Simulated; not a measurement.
# The 1T-PbCl2 bilayer (AA) between two gates, part 3 of 3

Aim: screening and gap of the neutral 1T-PbCl2 bilayer (AA) between oppositely charged gates.

Plane-wave DFT, LDA, built-in PAW (the session's first sound run).

So far, gap on the k-mesh (eV): step 2 (relaxing the slab) 2.58; step 3 (band structure, k-mesh 24×24×1, displacement field 0) 2.58; step 4 (band structure, k-mesh 24×24×1, displacement field 0.905 V/nm) 2.54; step 5 (band structure, k-mesh 24×24×1, displacement field 1.81 V/nm) 2.45; step 6 (band structure, k-mesh 24×24×1, displacement field 2.71 V/nm) 2.34.

**7. Gated layer, displacement field 3.62 V/nm**

File input.yaml:

```yaml
crystal:
  lattice:
    - [4.2360550438, 0.0, 0.0]
    - [-2.1180275219, 3.6685312798, 0.0]
    - [0.0, 0.0, 47.388385309]
  atoms:
    - { symbol: Cl, position: [0.6666666667, 0.3333333333, 0.4104381247] }
    - { symbol: Pb, position: [0.0, 0.0, 0.4417442331] }
    - { symbol: Cl, position: [0.3333333333, 0.6666666667, 0.4731171752] }
    - { symbol: Cl, position: [0.6666666667, 0.3333333333, 0.5268828248] }
    - { symbol: Pb, position: [0.0, 0.0, 0.5582557669] }
    - { symbol: Cl, position: [0.3333333333, 0.6666666667, 0.5895618753] }
  periodic: [true, true, false]
  symmetry: { detect: true }
kpoints:
  mp_grid: { grid: [24, 24, 1] }
  band_path:
    path: [[0, 0, 0], [0.5, 0, 0], [0.33333333, 0.33333333, 0], [0, 0, 0]]
    npoints: 16
hamiltonian:
  xc: lda
scf:
  occupations: { method: fermi_dirac, width: 0.05 }
  convergence: { dr2_threshold: 1.0e-10 }
output:
  forces: true
  eigenvalues: true
  dos: { projected: true, e_range: [-3, 3], de: 0.01 }
  write_potential: true
  write_density: true
  volumetric_format: npy
  elf: true
external_charges:
  - { charge: 0, barrier: 10, axis: 3, height: 31.438, sigma: 0.25 }
  - { charge: -0.03108, axis: 3, height: 32.938, sigma: 0.5 }
  - { charge: 0, barrier: 10, axis: 3, height: 15.95, sigma: 0.25 }
  - { charge: 0.03108, axis: 3, height: 14.45, sigma: 0.5 }
```

Launch:

```bash
> dft run input.yaml --threads 4 --pin off --max-ram 6144MiB --backend cpu --events-out ev --progress --plain --runs-dir out
```

Numbers of over 12 decimals in the logs are rounded to 6 here.

Output:

```text
[...]
Crystal: 6 atoms, lattice volume = 736.420 Å³
Basis set: ecut = 420 eV, 14337 PW (Γ)
Bands: 34, of which v1, the nominal top of the filled ones, is band 28 counted from 1 (27 counted from 0)
Symmetry: 6 space group operations
k-points: 61 of 576 (time reversal used)
[...]
--- Band table (eV; the first three rows and the last of 61) ---
  k-point 0: bands = [... 24 lower, -8.4700, -8.4700, -8.0762, -7.5228, -4.8103, -4.2267, -2.8686, -2.8686, ... 2 higher]
  k-point 1: bands = [... 24 lower, -8.4853, -8.4607, -8.0544, -7.5143, -4.7632, -4.1813, -2.8980, -2.8504, ... 2 higher]
  k-point 2: bands = [... 24 lower, -8.4400, -8.4322, -7.9983, -7.4892, -4.6316, -4.0535, -2.9751, -2.7980, ... 2 higher]
  k-point 60: bands = [... 24 lower, -8.3348, -8.2598, -7.6585, -7.0239, -2.6033, -2.5755, -2.3154, -1.9848, ... 2 higher]
[key lines of the parts left out:]
SCF converged after 14 iterations
Free energy (F): -27387.064485 eV
Fermi energy:    -5.862985 eV
```

Run time: 75 s. Hardware: 4 threads of Arm Neoverse V2, shared host; peak memory 1.7 GiB; 5 min of CPU time.

Running mean over a fixed 2.5 Å (it still follows the layers) of the planar mean; beyond a gate it holds the 10 eV model barrier. The electron's electrostatic potential energy less the Fermi level by z:

| z (Å) | electron's electrostatic potential energy less the Fermi level (eV) |
| --- | --- |
| 4 | 14.0 |
| 5 | 14.0 |
| 6 | 14.0 |
| 7 | 14.0 |
| 8 | 14.0 |
| 9 | 14.0 |
| 10 | 14.0 |
| 11 | 14.0 |
| 12 | 14.0 |
| 13 | 14.0 |
| 14 | 14.0 |
| 15 | 12.9 |
| 16 | 9.33 |
| 17 | 5.76 |
| 18 | 3.66 |
| 19 | 0.229 |
| 20 | -4.10 |
| 21 | -5.02 |
| 22 | -3.44 |
| 23 | 0.766 |
| 24 | 1.52 |
| 25 | -1.31 |
| 26 | -4.48 |
| 27 | -4.36 |
| 28 | -0.650 |
| 29 | 3.47 |
| 30 | 6.60 |
| 31 | 10.3 |
| 32 | 14.6 |
| 33 | 17.6 |
| 34 | 17.7 |
| 35 | 17.8 |
| 36 | 17.8 |
| 37 | 17.8 |
| 38 | 17.8 |
| 39 | 17.8 |
| 40 | 17.8 |
| 41 | 17.8 |
| 42 | 17.8 |
| 43 | 17.8 |

The gap, the smaller of path and mesh, is 2.214 eV.

**8. Gated layer, displacement field -1.81 V/nm**

Edit input.yaml of step 7 so:

```diff
@@ -34,4 +34,4 @@
   - { charge: 0, barrier: 10, axis: 3, height: 31.438, sigma: 0.25 }
-  - { charge: -0.03108, axis: 3, height: 32.938, sigma: 0.5 }
+  - { charge: 0.01554, axis: 3, height: 32.938, sigma: 0.5 }
   - { charge: 0, barrier: 10, axis: 3, height: 15.95, sigma: 0.25 }
-  - { charge: 0.03108, axis: 3, height: 14.45, sigma: 0.5 }
+  - { charge: -0.01554, axis: 3, height: 14.45, sigma: 0.5 }
```

Output:

```text
[...]
Crystal: 6 atoms, lattice volume = 736.420 Å³
Basis set: ecut = 420 eV, 14337 PW (Γ)
Bands: 34, of which v1, the nominal top of the filled ones, is band 28 counted from 1 (27 counted from 0)
Symmetry: 6 space group operations
k-points: 61 of 576 (time reversal used)
[...]
--- Band table (eV; the first three rows and the last of 61) ---
  k-point 0: bands = [... 24 lower, -8.6148, -8.5404, -8.1608, -7.5753, -4.6804, -4.3478, -2.7357, -2.7357, ... 2 higher]
  k-point 1: bands = [... 24 lower, -8.6031, -8.5037, -8.1167, -7.5733, -4.6324, -4.3030, -2.7611, -2.7179, ... 2 higher]
  k-point 2: bands = [... 24 lower, -8.5780, -8.4390, -8.0040, -7.5680, -4.4991, -4.1761, -2.8342, -2.6662, ... 2 higher]
  k-point 60: bands = [... 24 lower, -8.4019, -8.3647, -7.5483, -7.1292, -2.4822, -2.4596, -2.1889, -2.0902, ... 2 higher]
[key lines of the parts left out:]
SCF converged after 12 iterations
Free energy (F): -27387.106222 eV
Fermi energy:    -5.854563 eV
```

It took 67 s on 4 threads; peak memory 1.7 GiB; 4.4 min of CPU time.

The density of states has structure finer than the step of the table below, so its rows give means over 0.2 eV, whole bins alone (the curve runs from -3 to 3 eV). Peaks (eV: height): -2.97: 29.7, -2.88: 21.6, -2.65: 22.0, -2.52: 22.9, -1.92: 13.7, -1.71: 14.4, -1.51: 12.0.

The density of states by energy, zero at the Fermi level of the run, which the smearing sets inside the gap; means over each step:

energy (eV), density of states (states/eV a cell) and a bar:
```
     -2.8        5.9 #############
     -2.6       13.8 ##############################
     -2.4        3.0 #######
     -2.2        0.3 #
     -2.0        2.9 ######
     -1.8        6.9 ###############
     -1.6        6.3 ##############
     -1.4        3.4 #######
     -1.2        0.2 
     -1.0        0.0 
     -0.8        0.0 
     -0.6        0.0 
     -0.4        0.0 
     -0.2        0.0 
      0.0        0.0 
      0.2        0.0 
      0.4        0.0 
      0.6        0.0 
      0.8        0.0 
      1.0        0.0 
      1.2        0.2 
      1.4        0.3 #
      1.6        0.7 #
      1.8        0.9 ##
      2.0        1.6 ####
      2.2        3.2 #######
      2.4        3.7 ########
      2.6        3.4 #######
      2.8        3.9 ########
```

The gap, the smaller of path and mesh, is 2.449 eV.

**9. The series together**

This step: plane-wave DFT, LDA, built-in PAW; response to a displacement field between two gates.

The potential behind each gate is read from every run and counted from the uncharged case.

This step gave:

```
electrostatic distance between the gates : 10.46 Å
geometric distance between the gates     : 18.49 Å
```

Electron's potential behind the upper gate less behind the lower, less the value without field. The step of the electron's potential energy between the gates by displacement field D/eps0:

| displacement field D/eps0 (V/nm) | step of the electron's potential energy between the gates (eV) |
| --- | --- |
| -1.81 | -1.89 |
| 0.00 | 0 |
| 0.90 | 0.947 |
| 1.81 | 1.89 |
| 2.71 | 2.84 |
| 3.62 | 3.78 |

The smaller of the gaps on the path and on the k-mesh, counted as 0 under 0.03 eV. Gap against displacement field D/eps0:

| displacement field D/eps0 (V/nm) | gap (eV) |
| --- | --- |
| -1.81 | 2.45 |
| 0.00 | 2.58 |
| 0.90 | 2.54 |
| 1.81 | 2.45 |
| 2.71 | 2.34 |
| 3.62 | 2.21 |

By hand: 3.62 V/nm over the 18.49 Å between the sheets would give 6.69 V in vacuum; the run has 3.78 V, as over 10.46 Å.

**10. The same run with other settings: hamiltonian.xc = "revpbe"**

This step: plane-wave DFT, LDA, built-in PAW, but for the change named below.

A run with a changed input: it repeats the earlier run at 0.905 V/nm with hamiltonian.xc from lda to revpbe.

input.yaml, the sections that differ from step 8:

```yaml
hamiltonian:
  xc: revpbe
output:
  forces: true
  eigenvalues: true
  write_potential: true
  write_density: true
  volumetric_format: npy
external_charges:
  - { charge: 0, barrier: 10, axis: 3, height: 31.438, sigma: 0.25 }
  - { charge: -0.00777, axis: 3, height: 32.938, sigma: 0.5 }
  - { charge: 0, barrier: 10, axis: 3, height: 15.95, sigma: 0.25 }
  - { charge: 0.00777, axis: 3, height: 14.45, sigma: 0.5 }
# crystal, kpoints, scf: as in step 8
```

Output:

```text
[...]
Crystal: 6 atoms, lattice volume = 736.420 Å³
Basis set: ecut = 420 eV, 14337 PW (Γ), exchange–correlation on 60×60×640 points (8 copies of the dense FFT grid, shifted against one another)
Bands: 34, of which v1, the nominal top of the filled ones, is band 28 counted from 1 (27 counted from 0)
Symmetry: 6 space group operations
k-points: 61 of 576 (time reversal used)
[...]
SCF iter   1: F=—  HF=-28171.239959 eV  |F-HF|=—  |Δ(HF+E_count)|=         —  Δρ=1.59e-2  dr2=4.09e0  ethr=3.10e-3  ⟨swp⟩=17.6  Hψ=16948  notcnv=0
[...]
SCF iter  13: F=-28170.065388 eV  HF=-28170.065388 eV  |F-HF|=2.18e-11  |Δ(HF+E_count)|=  3.31e-10  Δρ=3.56e-8  dr2=1.23e-11  ethr=1.00e-12  ⟨swp⟩=23.2  Hψ=19612  notcnv=0
SCF 1 converged in 13 iterations: F = -28170.065388 eV  dr2 = 1.23e-11
[...]
SCF converged after 13 iterations
Free energy (F): -28170.065388 eV
[...]
Internal energy: -28170.065388 eV  (E = F + TS)
E sigma→0 (E₀):  -28170.065388 eV
Fermi energy:    -5.354601 eV
[...]
--- Forces (eV/Å), atoms and charges each counted from 1 ---
  atom   1  Cl    -0.00000000     0.00000000    -0.60911463
  atom   2  Pb     0.00000000    -0.00000000     0.01440954
  atom   3  Cl     0.00000000    -0.00000000     0.22445310
  atom   4  Cl    -0.00000000     0.00000000    -0.27447522
  atom   5  Pb     0.00000000     0.00000000     0.08665588
  atom   6  Cl     0.00000000    -0.00000000     0.55843066
  external charge   1     0.00000000     0.00000000     0.00276754
  external charge   2     0.00000000     0.00000000    -0.00035155
  external charge   3     0.00000000     0.00000000    -0.00312610
  external charge   4     0.00000000     0.00000000     0.00035143
  max |Σ_I F_I| component, the external charges' with the atoms': 6.56e-7 eV/Å
--- Band table (eV; the first three rows and the last of 61) ---
  k-point 0: bands = [... 24 lower, -8.4083, -8.2281, -7.8575, -7.2824, -3.9414, -3.7214, -2.1365, -2.1365, ... 2 higher]
  k-point 1: bands = [... 24 lower, -8.3965, -8.2099, -7.8058, -7.2822, -3.8965, -3.6804, -2.1545, -2.1199, ... 2 higher]
  k-point 2: bands = [... 24 lower, -8.3709, -8.1699, -7.6793, -7.2826, -3.7716, -3.5634, -2.2116, -2.0718, ... 2 higher]
  k-point 60: bands = [... 24 lower, -8.1553, -8.1382, -7.1903, -6.8632, -1.8854, -1.8755, -1.5906, -1.5869, ... 2 higher]
```

Wall time 68 s (4 threads); peak memory 1.7 GiB; 4.5 min of CPU time.

This step gave:

- gap on the k-mesh: 2.922 eV
- gap along the path: 2.922 eV
- smallest direct gap along the path: 3.341 eV
- gap, the smaller of path and mesh: 2.922 eV
- potential beyond the upper barrier and gate, less the barrier, from the Fermi level: 5.834 eV

Electronic bands along the path, in eV, zero at the Fermi level of the run, which the smearing sets inside the gap:

| point | band 25 | band 26 | band 27 | band 28 | band 29 | band 30 | band 31 | band 32 |
| --- | --- | --- | --- | --- | --- | --- | --- | --- |
| Γ | -3.05 | -2.87 | -2.50 | -1.93 | 1.41 | 1.63 | 3.22 | 3.22 |
| halfway | -2.94 | -2.74 | -2.07 | -1.77 | 2.19 | 2.44 | 3.20 | 3.47 |
| M | -2.95 | -2.93 | -2.02 | -1.88 | 2.37 | 2.52 | 3.96 | 4.08 |
| halfway | -2.92 | -2.79 | -1.87 | -1.70 | 2.81 | 2.98 | 3.82 | 3.98 |
| K | -2.80 | -2.78 | -1.84 | -1.51 | 3.47 | 3.48 | 3.76 | 3.77 |
| halfway | -2.95 | -2.71 | -1.92 | -1.76 | 2.60 | 2.83 | 2.91 | 3.26 |
| Γ | -3.05 | -2.87 | -2.50 | -1.93 | 1.41 | 1.63 | 3.22 | 3.22 |

Force by atom:

| atom | x (eV/Å) | y (eV/Å) | z (eV/Å) | size |
| --- | --- | --- | --- | --- |
| Cl1 | 0.000 | 0.000 | -0.609 | 0.609 |
| Pb2 | 0.000 | 0.000 | 0.014 | 0.014 |
| Cl3 | 0.000 | 0.000 | 0.224 | 0.224 |
| Cl4 | 0.000 | 0.000 | -0.274 | 0.274 |
| Pb5 | 0.000 | 0.000 | 0.087 | 0.087 |
| Cl6 | 0.000 | 0.000 | 0.558 | 0.558 |

| quantity | this run | earlier run | difference |
| --- | --- | --- | --- |
| gap along the path (eV) | 2.922 | 2.538 | 0.38 |
| smallest direct gap along the path (eV) | 3.341 | 2.961 | 0.38 |
| gap on the k-mesh (eV) | 2.922 | 2.538 | 0.38 |
| potential beyond the upper barrier and gate, less the barrier, from the Fermi level (eV) | 5.834 | 6.323 | -0.49 |

What moves beyond 0.01 in its unit (for the dipole 0.5 % and 5e-5 e·Å): potential beyond the upper barrier and gate, less the barrier, from the Fermi level (-0.488 eV), gap on the k-mesh (+0.384 eV), gap along the path (+0.384 eV) and smallest direct gap along the path (+0.38 eV).

**11. The same run with other settings**

Another changed input: it repeats the earlier run at 0.905 V/nm with hamiltonian.xc from lda to pbe and crystal.symmetry from detect: true to detect: false.

Edit input.yaml of step 10 so:

```diff
@@ -13,3 +13,3 @@
   periodic: [true, true, false]
-  symmetry: { detect: true }
+  symmetry: { detect: false }
 kpoints:
@@ -20,3 +20,3 @@
 hamiltonian:
-  xc: revpbe
+  xc: pbe
 scf:
```

Output:

```text
[...]
Crystal: 6 atoms, lattice volume = 736.420 Å³
Basis set: ecut = 420 eV, 14337 PW (Γ), exchange–correlation on 60×60×640 points (8 copies of the dense FFT grid, shifted against one another)
Bands: 34, of which v1, the nominal top of the filled ones, is band 28 counted from 1 (27 counted from 0)
Symmetry: 1 space group operations
k-points: 290 of 576 (time reversal used)
[...]
SCF iter   1: F=—  HF=-28138.643004 eV  |F-HF|=—  |Δ(HF+E_count)|=         —  Δρ=1.55e-2  dr2=3.92e0  ethr=3.10e-3  ⟨swp⟩=17.7  Hψ=81248  notcnv=0
[...]
SCF iter  13: F=-28137.458286 eV  HF=-28137.458286 eV  |F-HF|=4.37e-11  |Δ(HF+E_count)|=  2.22e-10  Δρ=3.13e-8  dr2=6.35e-12  ethr=1.00e-12  ⟨swp⟩=23.3  Hψ=90601  notcnv=0
SCF 1 converged in 13 iterations: F = -28137.458286 eV  dr2 = 6.35e-12
[...]
SCF converged after 13 iterations
Free energy (F): -28137.458286 eV
[...]
Internal energy: -28137.458286 eV  (E = F + TS)
E sigma→0 (E₀):  -28137.458286 eV
Fermi energy:    -5.503853 eV
[...]
--- Forces (eV/Å), atoms and charges each counted from 1 ---
  atom   1  Cl    -0.00000000     0.00000000    -0.46663305
  atom   2  Pb     0.00000000     0.00000001     0.02475330
  atom   3  Cl     0.00000000    -0.00000000     0.19523134
  atom   4  Cl    -0.00000000     0.00000000    -0.24418369
  atom   5  Pb     0.00000000     0.00000000     0.07417944
  atom   6  Cl    -0.00000000    -0.00000000     0.41699911
  external charge   1     0.00000000     0.00000000     0.00265996
  external charge   2     0.00000000     0.00000000    -0.00035155
  external charge   3     0.00000000     0.00000000    -0.00300610
  external charge   4     0.00000000     0.00000000     0.00035143
  max |Σ_I F_I| component, the external charges' with the atoms': 1.78e-7 eV/Å
--- Band table (eV; the first three rows and the last of 290) ---
  k-point 0: bands = [... 24 lower, -8.4875, -8.3112, -7.9566, -7.3693, -4.1579, -3.9324, -2.2824, -2.2824, ... 2 higher]
  k-point 1: bands = [... 24 lower, -8.4754, -8.2919, -7.9034, -7.3691, -4.1117, -3.8903, -2.3023, -2.2655, ... 2 higher]
  k-point 2: bands = [... 24 lower, -8.4494, -8.2501, -7.7732, -7.3695, -3.9832, -3.7702, -2.3659, -2.2165, ... 2 higher]
  k-point 289: bands = [... 24 lower, -8.3883, -8.3600, -7.4640, -7.3262, -3.1786, -3.0289, -1.5254, -1.4266, ... 2 higher]
```

Wall time 4.6 min (4 threads); peak memory 4.6 GiB.

This step gave:

```yaml
gap_on_the_k_mesh: 2.787 eV
gap_along_the_path: 2.787 eV
smallest_direct_gap_along_the_path: 3.211 eV
gap_the_smaller_of_path_and_mesh: 2.787 eV
potential_beyond_the_upper_barrier_and_gate_less_the_barrier_from_the_fermi_level: 5.982 eV
```

Electronic bands along the path, in eV, zero at the Fermi level of the run, which the smearing sets inside the gap:

| point | band 25 | band 26 | band 27 | band 28 | band 29 | band 30 | band 31 | band 32 |
| --- | --- | --- | --- | --- | --- | --- | --- | --- |
| Γ | -2.98 | -2.81 | -2.45 | -1.87 | 1.35 | 1.57 | 3.22 | 3.22 |
| halfway | -2.87 | -2.67 | -2.01 | -1.70 | 2.14 | 2.40 | 3.18 | 3.46 |
| M | -2.88 | -2.86 | -1.96 | -1.82 | 2.33 | 2.48 | 3.98 | 4.08 |
| halfway | -2.85 | -2.72 | -1.81 | -1.64 | 2.78 | 2.95 | 3.83 | 3.98 |
| K | -2.73 | -2.71 | -1.77 | -1.44 | 3.46 | 3.47 | 3.75 | 3.76 |
| halfway | -2.88 | -2.64 | -1.86 | -1.70 | 2.56 | 2.80 | 2.88 | 3.24 |
| Γ | -2.98 | -2.81 | -2.45 | -1.87 | 1.35 | 1.57 | 3.22 | 3.22 |

Force by atom:

| atom | x (eV/Å) | y (eV/Å) | z (eV/Å) | size |
| --- | --- | --- | --- | --- |
| Cl1 | 0.000 | 0.000 | -0.467 | 0.467 |
| Pb2 | 0.000 | 0.000 | 0.025 | 0.025 |
| Cl3 | 0.000 | 0.000 | 0.195 | 0.195 |
| Cl4 | 0.000 | 0.000 | -0.244 | 0.244 |
| Pb5 | 0.000 | 0.000 | 0.074 | 0.074 |
| Cl6 | 0.000 | 0.000 | 0.417 | 0.417 |

| quantity | this run | earlier run | difference |
| --- | --- | --- | --- |
| gap along the path (eV) | 2.787 | 2.538 | 0.25 |
| smallest direct gap along the path (eV) | 3.211 | 2.961 | 0.25 |
| gap on the k-mesh (eV) | 2.787 | 2.538 | 0.25 |
| potential beyond the upper barrier and gate, less the barrier, from the Fermi level (eV) | 5.982 | 6.323 | -0.34 |

What moves beyond 0.01 in its unit (for the dipole 0.5 % and 5e-5 e·Å): potential beyond the upper barrier and gate, less the barrier, from the Fermi level (-0.341 eV), smallest direct gap along the path (+0.251 eV), gap on the k-mesh (+0.249 eV) and gap along the path (+0.249 eV).

**12. What came out**

```json
{
 "gap with uncharged gates": "2.58 eV",
 "electrostatic distance between the gates": "10.5 Å",
 "geometric distance between the gates": "18.5 Å",
 "gap at 3.62 V/nm": "2.21 eV"
}
```

The gap goes from 2.58 to 2.21 eV at 3.6 V/nm. The layers screen the field: the voltage is that of a vacuum gap 8.0 Å narrower than the real distance. The gates are charged sheets behind model barriers, not atoms. Gaps are the smaller of those on the path and on the mesh; band edges between these points would make them smaller still. Spin-orbit coupling is left out, which matters for the bands of elements this heavy.

[Logs are printed without paths, hosts, clocks, repeated set-up lines and the standing remarks that a program may print on its own settings, such as how far it seeks lower states.]

[Hosts, paths, dates, database ids (printed as entryN), source tags and the programs' standing remarks are cut or masked in the printed files.]

[Maps of the electrostatic potential energy from the program leave out the sawtooth potential of an applied field or a dipole correction, so their vacuum need not be flat; planar profiles and work functions include it.]
